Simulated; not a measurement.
# I(V) of Ta(100) / 5 layers CaO / Ta(100)

Wanted: I(V), the biased transmission and the potential profile of Ta(100) / 5 layers CaO / Ta(100).

Main program and level: unnamed code; plane-wave DFT, PBE+D3(BJ), PAW files; relaxation of a short slab with its lowest layers held; PAW set soft_1, in the first sound run; inputs show where later runs differ.

### 1. The structure

The cell holds 18 atoms: 8 Ta, 5 O and 5 Ca. Cell: a = 3.303 Å, b = 3.303 Å, c = 39.439 Å, α = 90.0°, β = 90.0°, γ = 90.0°. It derives from CaO and Ta. Vacuum lies along c.

### 2. Relaxation of a short slab

The distances at the junction aren't known in advance. A short slab of four layers a side finds them cheaply; its lowest layers are held. D3(BJ) dispersion is added in case the barrier binds weakly; it also acts between the metal's atoms, where it tends to overbind.

File input.yaml:

```yaml
crystal:
  lattice:
    - [3.30256, 0.0, 0.0]
    - [0.0, 3.30256, 0.0]
    - [0.0, 0.0, 39.4391806653]
  atoms:
    - { symbol: Ta, position: [0.5, 0.5, 0.1521329779] }
    - { symbol: Ta, position: [0.0, 0.0, 0.1940020018] }
    - { symbol: Ta, position: [0.5, 0.5, 0.2358710258] }
    - { symbol: Ta, position: [0.0, 0.0, 0.2777400497] }
    - { symbol: O, position: [0.0, 0.0, 0.3363125249] }
    - { symbol: Ca, position: [0.5, 0.5, 0.3363125249] }
    - { symbol: O, position: [0.5, 0.5, 0.3991396402] }
    - { symbol: Ca, position: [0.0, 0.0, 0.3991396402] }
    - { symbol: O, position: [0.0, 0.0, 0.4619667555] }
    - { symbol: Ca, position: [0.5, 0.5, 0.4619667555] }
    - { symbol: O, position: [0.5, 0.5, 0.5247938709] }
    - { symbol: Ca, position: [0.0, 0.0, 0.5247938709] }
    - { symbol: O, position: [0.0, 0.0, 0.5876209862] }
    - { symbol: Ca, position: [0.5, 0.5, 0.5876209862] }
    - { symbol: Ta, position: [0.0, 0.0, 0.6461934613] }
    - { symbol: Ta, position: [0.5, 0.5, 0.6880624853] }
    - { symbol: Ta, position: [0.0, 0.0, 0.7299315092] }
    - { symbol: Ta, position: [0.5, 0.5, 0.7718005332] }
kpoints:
  mp_grid: { grid: [8, 8, 1] }
hamiltonian:
  xc: pbe
  dispersion: d3bj
  pseudopotentials: { kind: paw, paw: { folder: soft_1 } }
scf:
  occupations: { method: fermi_dirac, width: 0.1 }
relax:
  f_tol: 0.03
  max_steps: 80
  constraints: [{ sites: [0, 1] }]
output:
  write_potential: true
  write_density: true
  volumetric_format: npy
```

Started as:

```bash
$ dft run input.yaml --threads 4 --pin off --max-ram 15360MiB --backend cpu --events-out ev --progress --plain --runs-dir out
```

Numbers of over 12 decimals in the logs are rounded to 6 here.

Log:

```text
Warning: crystal.symmetry: narrowed to the stabiliser of the relax constraints — unitary ops 16 → 8; lowered at sites 0, 1, 16, 17 (the operations that carried what is held of a site onto what its image site leaves free; the constrained walk keeps no symmetry that its constraints do not admit)
Engine: dft, aarch64-unknown-linux-gnu
Pseudopotentials: kind: paw
Pseudopotential: Ta, paw, valence charge 13, recommended cutoff 420 eV (normal), soft_1/Ta.paw
Pseudopotential: O, paw, valence charge 6, recommended cutoff 420 eV (normal), soft_1/O.paw
Pseudopotential: Ca, paw, valence charge 10, recommended cutoff 420 eV (normal), soft_1/Ca.paw
Functional definition: PBE
  parameter kappa = 0.804
  parameter beta = 0.066725
  exchange = pbe_x(kappa = kappa, mu = beta*pi^2/3)
  correlation = pbe_c(beta = beta)
Crystal: 18 atoms, lattice volume = 430.159 Å³
Basis set: ecut = 420 eV, 8491 PW (Γ), exchange–correlation on 48×48×540 points (8 copies of the dense FFT grid, shifted against one another)
Bands: 111, of which v1, the nominal top of the filled ones, is band 92 counted from 1 (91 counted from 0)
Symmetry: 8 space group operations
k-points: 15 of 64
Non-local potential: Ta, projectors of the file, l = 0: 3, l = 1: 2, l = 2: 2, l = 3: 1
Non-local potential: O, projectors of the file, l = 0: 2, l = 1: 2, l = 2: 1
Non-local potential: Ca, projectors of the file, l = 0: 3, l = 1: 2, l = 2: 2
PAW form: soft (Blöchl's): semilocal exchange-correlation on the pseudo side does not see the compensation charge
PAW one-centre angular grid: Ta, 590 points (default); XC on 64 Gauss nodes
PAW one-centre angular grid: O, 110 points (default); XC on 64 Gauss nodes
PAW one-centre angular grid: Ca, 110 points (default); XC on 64 Gauss nodes
Initial density: superposition of atomic densities (neutral atoms: chi_scale 0, normalization atom)
Initial wavefunctions: pseudopotential atomic-orbital guess
Functional: x = pbe(κ = 0.804, μ = 0.219515), c = pbe(β = 0.066725)
SCF iter   1: F=—  HF=-91419.833934 eV  |F-HF|=—  |Δ(HF+E_count)|=         —  Δρ=9.11e-2  dr2=1.60e2  ethr=3.10e-3  ⟨swp⟩=16.1  Hψ=10508  notcnv=0
preconditioner: auto → LDOS  [metal: Δε(μ)=0.035 eV  Ē_g=6.490 eV  σ=0.100 eV  W_gap=0.09  n_scr=96 (ndim 8)  ℏωp=15.0 eV  f_vac=0.288  D(μ)=10.68/eV (n_scr^D=70)  β→1.0]
SCF iter   2: F=—  HF=-91462.303923 eV  |F-HF|=—  |Δ(HF+E_count)|=    4.25e1  Δρ=2.41e-1  dr2=4.74e3  ethr=3.10e-3  ⟨swp⟩=17.3  Hψ=19604  notcnv=0  defer=27  recentre
SCF iter   3: F=—  HF=-91409.695015 eV  |F-HF|=—  |Δ(HF+E_count)|=    5.26e1  Δρ=4.81e-2  dr2=8.31e1  ethr=3.10e-3  ⟨swp⟩=15.6  Hψ=10886  notcnv=0  defer=21
SCF iter   4: F=—  HF=-91406.271320 eV  |F-HF|=—  |Δ(HF+E_count)|=    3.42e0  Δρ=1.46e-2  dr2=5.93e0  ethr=3.10e-3  ⟨swp⟩=8.7  Hψ=4524  notcnv=0  defer=21
SCF iter   5: F=—  HF=-91405.384751 eV  |F-HF|=—  |Δ(HF+E_count)|=   8.87e-1  Δρ=5.51e-3  dr2=1.26e0  ethr=3.10e-3  ⟨swp⟩=4.9  Hψ=2951  notcnv=0  defer=8
SCF iter   6: F=—  HF=-91405.290646 eV  |F-HF|=—  |Δ(HF+E_count)|=   9.41e-2  Δρ=1.67e-2  dr2=1.13e0  ethr=6.86e-4  ⟨swp⟩=6.9  Hψ=3699  notcnv=0  defer=19
SCF iter   7: F=—  HF=-91405.090986 eV  |F-HF|=—  |Δ(HF+E_count)|=   2.00e-1  Δρ=3.96e-3  dr2=2.51e-1  ethr=6.14e-4  ⟨swp⟩=5.9  Hψ=3380  notcnv=0  defer=25
SCF iter   8: F=—  HF=-91405.042397 eV  |F-HF|=—  |Δ(HF+E_count)|=   4.86e-2  Δρ=1.55e-3  dr2=1.21e-1  ethr=1.37e-4  ⟨swp⟩=3.5  Hψ=2630  notcnv=0  defer=16
SCF iter   9: F=—  HF=-91405.042079 eV  |F-HF|=—  |Δ(HF+E_count)|=   3.18e-4  Δρ=7.99e-4  dr2=2.14e-2  ethr=6.56e-5  ⟨swp⟩=3.2  Hψ=1969  notcnv=0  defer=20
SCF iter  10: F=—  HF=-91405.039919 eV  |F-HF|=—  |Δ(HF+E_count)|=   2.16e-3  Δρ=4.05e-4  dr2=1.38e-3  ethr=1.16e-5  ⟨swp⟩=3.5  Hψ=2676  notcnv=0  defer=13
SCF iter  11: F=—  HF=-91405.039852 eV  |F-HF|=—  |Δ(HF+E_count)|=   6.63e-5  Δρ=1.89e-4  dr2=1.49e-3  ethr=7.49e-7  ⟨swp⟩=3.1  Hψ=2676  notcnv=0  defer=9
SCF iter  12: F=—  HF=-91405.039870 eV  |F-HF|=—  |Δ(HF+E_count)|=   1.78e-5  Δρ=7.16e-5  dr2=1.14e-4  ethr=7.49e-7  ⟨swp⟩=2.1  Hψ=1902  notcnv=0  defer=8
SCF iter  13: F=-91405.039872 eV  HF=-91405.039873 eV  |F-HF|=1.49e-6  |Δ(HF+E_count)|=   2.80e-6  Δρ=2.20e-5  dr2=3.96e-6  ethr=1.22e-8  ⟨swp⟩=13.9  Hψ=16165  notcnv=0
SCF 1 converged in 13 iterations: F = -91405.039872 eV  dr2 = 3.96e-6
  Residual-converged pass: ⟨swp⟩=1.1  Hψ=1726  notcnv=0  max |occ|·‖R‖ = 7.0e-9 eV (tolerance 1.0e-8 eV)  dr2=3.96e-6  dr2_onsite=4.51e-8  max |Δocc| = 4.3e-11
  greatest PAW one-centre occupation: 0.999 electrons in one spin orbital (limit 2), on the Ta atom at site 16 (counted from 0), in its partial waves of l = 0
relax step   1: F+E_penalty+E_count = -91405.03987157 eV  Δ(F+E_penalty+E_count) = +0.000e0 eV  max|allowed force component| = 9.895e-1 eV/Å  Δτ_max = 0.0000 Å  (13 SCF iters, dr2 threshold 2.25e-5 eV, accepted)
Initial density: handed on by an earlier stage of this run
Initial wavefunctions: those handed on with the density
SCF iter   1: F=—  HF=-91405.324505 eV  |F-HF|=—  |Δ(HF+E_count)|=         —  Δρ=9.92e-3  dr2=6.77e0  ethr=3.10e-3  ⟨swp⟩=9.1  Hψ=4913  notcnv=0  defer=9
preconditioner: auto → LDOS  [metal: Δε(μ)=0.010 eV  Ē_g=6.979 eV  σ=0.100 eV  W_gap=0.02  n_scr=96 (ndim 8)  ℏωp=16.0 eV  f_vac=0.294  D(μ)=11.49/eV (n_scr^D=78)  β→1.0]
SCF iter   2: F=—  HF=-91405.191033 eV  |F-HF|=—  |Δ(HF+E_count)|=   1.33e-1  Δρ=4.47e-3  dr2=2.90e-1  ethr=3.10e-3  ⟨swp⟩=3.2  Hψ=2113  notcnv=0  defer=12
SCF iter   3: F=—  HF=-91405.168899 eV  |F-HF|=—  |Δ(HF+E_count)|=   2.21e-2  Δρ=1.75e-3  dr2=4.60e-2  ethr=1.57e-4  ⟨swp⟩=2.3  Hψ=2537  notcnv=0  defer=13
SCF iter   4: F=—  HF=-91405.164727 eV  |F-HF|=—  |Δ(HF+E_count)|=   4.17e-3  Δρ=9.08e-4  dr2=7.55e-3  ethr=2.50e-5  ⟨swp⟩=2.2  Hψ=2371  notcnv=0  defer=12
SCF iter   5: F=—  HF=-91405.164530 eV  |F-HF|=—  |Δ(HF+E_count)|=   1.98e-4  Δρ=8.33e-4  dr2=3.58e-3  ethr=4.10e-6  ⟨swp⟩=2.4  Hψ=2280  notcnv=0  defer=12
SCF iter   6: F=—  HF=-91405.163926 eV  |F-HF|=—  |Δ(HF+E_count)|=   6.03e-4  Δρ=2.03e-4  dr2=5.56e-4  ethr=1.95e-6  ⟨swp⟩=2.5  Hψ=2462  notcnv=0  defer=12
SCF iter   7: F=—  HF=-91405.163889 eV  |F-HF|=—  |Δ(HF+E_count)|=   3.75e-5  Δρ=8.71e-5  dr2=1.09e-4  ethr=3.02e-7  ⟨swp⟩=2.2  Hψ=2306  notcnv=0  defer=11
SCF iter   8: F=-91405.163876 eV  HF=-91405.163893 eV  |F-HF|=1.68e-5  |Δ(HF+E_count)|=   3.73e-6  Δρ=6.26e-5  dr2=2.27e-5  ethr=3.33e-8  ⟨swp⟩=12.7  Hψ=15636  notcnv=0
SCF 2 converged in 8 iterations: F = -91405.163876 eV  dr2 = 2.27e-5
  greatest PAW one-centre occupation: 0.999 electrons in one spin orbital (limit 2), on the Ta atom at site 1 (counted from 0), in its partial waves of l = 0
[...]
SCF iter   4: F=—  HF=-91405.242447 eV  |F-HF|=—  |Δ(HF+E_count)|=   7.62e-3  Δρ=1.54e-3  dr2=1.95e-2  ethr=5.76e-5  ⟨swp⟩=2.1  Hψ=2704  notcnv=0  defer=10
SCF iter   5: F=—  HF=-91405.241045 eV  |F-HF|=—  |Δ(HF+E_count)|=   1.40e-3  Δρ=6.84e-4  dr2=4.88e-3  ethr=1.06e-5  ⟨swp⟩=2.1  Hψ=2273  notcnv=0  defer=9
SCF iter   6: F=—  HF=-91405.240659 eV  |F-HF|=—  |Δ(HF+E_count)|=   3.87e-4  Δρ=1.24e-4  dr2=3.05e-4  ethr=2.65e-6  ⟨swp⟩=2.4  Hψ=2403  notcnv=0  defer=9
SCF iter   7: F=—  HF=-91405.240654 eV  |F-HF|=—  |Δ(HF+E_count)|=   4.66e-6  Δρ=9.29e-5  dr2=7.32e-5  ethr=1.66e-7  ⟨swp⟩=2.2  Hψ=2311  notcnv=0  defer=9
SCF iter   8: F=-91405.240627 eV  HF=-91405.240657 eV  |F-HF|=3.03e-5  |Δ(HF+E_count)|=   3.10e-6  Δρ=9.22e-5  dr2=3.84e-5  ethr=2.24e-8  ⟨swp⟩=13.9  Hψ=17189  notcnv=0
SCF 3 converged in 8 iterations: F = -91405.240627 eV  dr2 = 3.84e-5
relax step   3: F+E_penalty+E_count = -91405.24062704 eV  Δ(F+E_penalty+E_count) = -7.675e-2 eV  max|allowed force component| = 3.752e-1 eV/Å  Δτ_max = 0.1943 Å  (8 SCF iters, dr2 threshold 4.11e-5 eV, accepted)
[...]
relax step   4: F+E_penalty+E_count = -91405.31749043 eV  Δ(F+E_penalty+E_count) = -7.686e-2 eV  max|allowed force component| = 1.288e-1 eV/Å  Δτ_max = 0.2000 Å  (9 SCF iters, dr2 threshold 3.01e-5 eV, accepted)
[...]
relax step   5: F+E_penalty+E_count = -91405.35854526 eV  Δ(F+E_penalty+E_count) = -4.105e-2 eV  max|allowed force component| = 6.067e-2 eV/Å  Δτ_max = 0.1951 Å  (10 SCF iters, dr2 threshold 1.96e-6 eV, accepted)
[...]
relax step   6: F+E_penalty+E_count = -91405.36843864 eV  Δ(F+E_penalty+E_count) = -9.893e-3 eV  max|allowed force component| = 7.180e-2 eV/Å  Δτ_max = 0.1677 Å  (12 SCF iters, accepted)
[...]
relax step   7: F+E_penalty+E_count = -91405.36904440 eV  Δ(F+E_penalty+E_count) = -6.058e-4 eV  max|allowed force component| = 3.551e-2 eV/Å  Δτ_max = 0.0112 Å  (7 SCF iters, dr2 threshold 1.14e-6 eV, accepted)
SCF iter   1: F=—  HF=-91405.369146 eV  |F-HF|=—  |Δ(HF+E_count)|=         —  Δρ=2.33e-4  dr2=3.46e-3  ethr=1.44e-5  ⟨swp⟩=2.0  Hψ=2781  notcnv=0  defer=12
preconditioner: auto → LDOS  [metal: Δε(μ)=0.013 eV  Ē_g=7.103 eV  σ=0.100 eV  W_gap=0.03  n_scr=96 (ndim 8)  ℏωp=16.0 eV  f_vac=0.311  D(μ)=12.39/eV (n_scr^D=88)  β→1.0]
SCF iter   2: F=—  HF=-91405.369071 eV  |F-HF|=—  |Δ(HF+E_count)|=   7.48e-5  Δρ=1.09e-4  dr2=2.05e-4  ethr=1.88e-6  ⟨swp⟩=1.8  Hψ=1934  notcnv=0  defer=12
SCF iter   3: F=—  HF=-91405.369061 eV  |F-HF|=—  |Δ(HF+E_count)|=   1.01e-5  Δρ=4.92e-5  dr2=2.36e-5  ethr=1.11e-7  ⟨swp⟩=2.0  Hψ=2730  notcnv=0  defer=12
SCF iter   4: F=—  HF=-91405.369156 eV  |F-HF|=—  |Δ(HF+E_count)|=   9.56e-5  Δρ=2.76e-5  dr2=3.85e-6  ethr=1.28e-8  ⟨swp⟩=2.0  Hψ=2965  notcnv=0  defer=12
SCF iter   5: F=—  HF=-91405.369156 eV  |F-HF|=—  |Δ(HF+E_count)|=   1.56e-7  Δρ=1.50e-5  dr2=1.08e-6  ethr=2.09e-9  ⟨swp⟩=2.8  Hψ=2381  notcnv=0  defer=12
SCF iter   6: F=-91405.369156 eV  HF=-91405.369156 eV  |F-HF|=2.61e-8  |Δ(HF+E_count)|=   4.16e-8  Δρ=3.54e-6  dr2=9.78e-8  ethr=5.43e-11  ⟨swp⟩=9.5  Hψ=12920  notcnv=0
SCF 8 converged in 6 iterations: F = -91405.369156 eV  dr2 = 9.78e-8
relax step   8: F+E_penalty+E_count = -91405.36915605 eV  Δ(F+E_penalty+E_count) = -1.117e-4 eV  max|allowed force component| = 3.654e-3 eV/Å  Δτ_max = 0.0055 Å  (6 SCF iters, accepted)
NSCF: frozen V_eff on 15 k-points
the band table was solved once a step of the walk had ended and its energy, with any forces and stress, was formed, with the checks that follow a solve (8477 applications of the Hamiltonian). They found nothing against the state; the energy, forces and stress were not computed again (output.eigenvalues in the input reference)
WARN: The output density's exchange-correlation potential varies sharply where the density is thin. Do not read a vacuum level from v_tot or v_xc, or from such a field of the output density. On a cell that repeats whose density bears no net charge and no dipole along the vacuum's axis use v_es (v_loc + v_h of the components); under efield.dipole_correction with no amplitude use v_es + v_field, which holds any externa [...]
SCF converged after 6 iterations
Free energy (F): -91405.369156 eV
Harris-Foulkes:  -91405.369156 eV  (|F-HF|=2.61e-8)
Internal energy: -91404.962816 eV  (E = F + TS)
E sigma→0 (E₀):  -91405.165986 eV
Entropy (-TS):   -0.406340 eV (-22.574 meV/atom)
Fermi energy:    8.631249 eV
--- Per-component energies (eV) ---
  E_band       = -2616.857536
  E_kinetic    = 5279.572693
  E_local      = -219188.211419  (includes V_loc(G=0)·N_el)
  E_nonlocal   = 626.250014
  E_hartree    = 107598.365783
  E_xc         = -3575.477842
  E_vxc        = -3130.476037  (∫ρ·V_xc dr)
  E_paw        = -71576.881805  (= ΣΔE_a)
  E_vpaw       = -1400.752125  (= ΣTr[D̂ρ^β])
  E_aug_tail   = 0.004530  (compensation charges beyond the density's cutoff)
  E_ewald      = 89438.428650
  E_disp       = -7.013421  (pairwise vdW)
  E_smearing   = -0.406340  (= −TS)
  E_closure    = 0.000000  (closes the sum)
  Σ components = -91405.369156   (vs F -91405.369156, Δ=0.00e0)
--- Forces (eV/Å), atoms counted from 1 ---
  atom   1  Ta    -0.00000000     0.00000000     0.85957836
  atom   2  Ta     0.00000000     0.00000000    -0.86163773
  atom   3  Ta    -0.00000000     0.00000000     0.00054520
  atom   4  Ta     0.00000000     0.00000000    -0.00048017
  atom   5  O      0.00000000     0.00000000     0.00241462
  atom   6  Ca    -0.00000000     0.00000000    -0.00222602
  atom   7  O     -0.00000000     0.00000000     0.00071072
  atom   8  Ca    -0.00000000     0.00000000    -0.00081193
  atom   9  O     -0.00000000     0.00000000    -0.00095031
  atom  10  Ca    -0.00000000     0.00000000     0.00167329
  atom  11  O      0.00000000     0.00000000     0.00240506
  atom  12  Ca     0.00000000     0.00000000    -0.00299336
  atom  13  O      0.00000000     0.00000000     0.00365400
  atom  14  Ca    -0.00000000     0.00000000    -0.00195773
  atom  15  Ta    -0.00000000     0.00000000    -0.00014547
  atom  16  Ta     0.00000000     0.00000000     0.00039847
  atom  17  Ta     0.00000000     0.00000000     0.00039955
  atom  18  Ta    -0.00000000     0.00000000    -0.00047724
  max |Σ_I F_I| component: 9.93e-5 eV/Å
--- Band table (eV; the first three rows and the last of 15) ---
  k-point 0: bands = [... 88 lower, 9.0545, 9.0575, 9.0575, 9.1312, 9.1842, 9.1842, 9.2568, 9.3186, ... 15 higher]
  k-point 1: bands = [... 88 lower, 8.5274, 8.6108, 8.6735, 8.8028, 9.2748, 9.2786, 9.3194, 9.4784, ... 15 higher]
  k-point 2: bands = [... 88 lower, 7.8956, 8.0125, 8.4998, 8.6240, 9.0618, 9.0994, 9.1567, 9.2325, ... 15 higher]
  k-point 14: bands = [... 88 lower, 7.9041, 7.9041, 7.9453, 7.9453, 8.9162, 8.9162, 9.2540, 9.2540, ... 15 higher]
--- Relaxed structure (8 steps of the walk, 8 accepted, 0 SCFs on fresh bases) ---
  F+E_penalty+E_count = -91405.36915605 eV   max|allowed force component| = 3.654e-3 eV/Å
  atoms:
    - { symbol: Ta, position: [0.500000, 0.500000, 0.152133] }
    - { symbol: Ta, position: [0.0, 0.0, 0.194002] }
    - { symbol: Ta, position: [0.500000, 0.500000, 0.235801] }
    - { symbol: Ta, position: [0, 0.0, 0.274172] }
    - { symbol: O, position: [0, 0.0, 0.329639] }
    - { symbol: Ca, position: [0.500000, 0.500000, 0.330485] }
    - { symbol: O, position: [0.500000, 0.500000, 0.391666] }
    - { symbol: Ca, position: [0, 0.0, 0.391767] }
    - { symbol: O, position: [0, 0.0, 0.452916] }
    - { symbol: Ca, position: [0.500000, 0.500000, 0.452925] }
    - { symbol: O, position: [0.500000, 0.500000, 0.514151] }
    - { symbol: Ca, position: [0, 0.0, 0.514089] }
    - { symbol: O, position: [0, 0.0, 0.576197] }
    - { symbol: Ca, position: [0.500000, 0.500000, 0.575363] }
    - { symbol: Ta, position: [0, 0.0, 0.631557] }
    - { symbol: Ta, position: [0.500000, 0.500000, 0.670201] }
    - { symbol: Ta, position: [0, 0.0, 0.712490] }
    - { symbol: Ta, position: [0.500000, 0.500000, 0.750425] }
```

It took 3.7 min on 4 threads of Arm Neoverse V1, shared host; peak memory 1.5 GiB; 15 min of CPU time.

The steps of the relaxation:

```csv
step,energy less that of the first step (eV),largest force component (eV/Å)
1,0.0000,0.9895
2,-0.1240,0.8112
3,-0.2008,0.3752
4,-0.2776,0.1288
5,-0.3187,0.0607
6,-0.3286,0.0718
7,-0.3292,0.0355
8,-0.3293,0.0037
```

The atoms that moved most (Å):

```csv
atom,dx,dy,dz,length
Ta18,0.000,0.000,-0.843,0.843
Ta16,0.000,0.000,-0.704,0.704
Ta17,0.000,0.000,-0.688,0.688
Ta15,0.000,0.000,-0.577,0.577
Ca14,0.000,0.000,-0.483,0.483
O13,0.000,0.000,-0.451,0.451
Ca12,0.000,0.000,-0.422,0.422
O11,0.000,0.000,-0.420,0.420
```

Numbers from this step:

| Item | Value |
| --- | --- |
| free energy | -91405.3692 eV |
| energy at zero smearing | -91405.1660 eV |
| Fermi energy | 8.631 eV |

The largest force component on a free atom ends at 0.0037 eV/Å, under the tolerance of 0.03, after 8 steps.

(Part 1 of 2 ends here.)

[Logs are printed without paths, hosts, clocks, repeated set-up lines and the standing remarks that a program may print on its own settings, such as how far it seeks lower states.]

[Hosts, paths, dates, database ids (printed as entryN), source tags and the programs' standing remarks are cut or masked in the printed files.]
